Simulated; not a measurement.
# Settings and their price: GaN(111) slab, H on both faces (54 atoms)

The cell holds 54 atoms: 18 Ga, 18 N and 18 H. Its edges and angles: a = 9.546 Å, b = 9.546 Å, c = 17.828 Å, α = 90.0°, β = 90.0°, γ = 120.0°. It derives from GaN (zinc-blende). Zinc-blende GaN (a = 4.5 Å), (111) slab of 4 atomic planes, 3 x 3 surface cells, H on the broken bonds of both faces, 12 Å of vacuum; displaced by a Gaussian of 0.02 Å. Regions: slab, 36 atoms (18 Ga and 18 N); hydrogen, 18 atoms (18 H). Vacuum lies along c.

Geometry: as in the input.

Reference run: Kohn-Sham DFT, PBE, PAW (set soft_2), plane waves, cutoff 420 eV, k-mesh 2×2×1, fermi-dirac smearing of 0.05 eV.

```
r.m.s. force component                           : 0.9735 eV/Å
gap (highest filled to lowest empty level) : 1.477 eV
SCF cycles                                       : 9
time                                             : 34 s on 4 threads of AMD EPYC 9R14 (Zen 4), shared host
```

Variants, in no order:
A. support functions low
B. isolated slab (cell lengthened by the program)
C. Γ point alone
D. cutoff 250 eV
E. k-mesh 3×3×1

**Question.** Rank the variants by how far their forces lie from the reference's, least first.

E, A, C, B, D.

| variant | Δ force, r.m.s. (meV/Å) | share of r.m.s. force (%) |
| --- | --- | --- |
| E. k-mesh 3×3×1 | 1.92 | 0.197 |
| A. support functions low | 4.39 | 0.451 |
| C. Γ point alone | 44.4 | 4.56 |
| B. isolated slab (cell lengthened by the program) | 67.6 | 6.95 |
| D. cutoff 250 eV | 167 | 17.1 |

The slab bears a dipole and has periodic images along its normal, so a spurious field crosses the vacuum.

[Logs are printed without paths, hosts, clocks, repeated set-up lines and the standing remarks that a program may print on its own settings, such as how far it seeks lower states.]

[Hosts, paths, dates, database ids (printed as entryN), source tags and the programs' standing remarks are cut or masked in the printed files.]
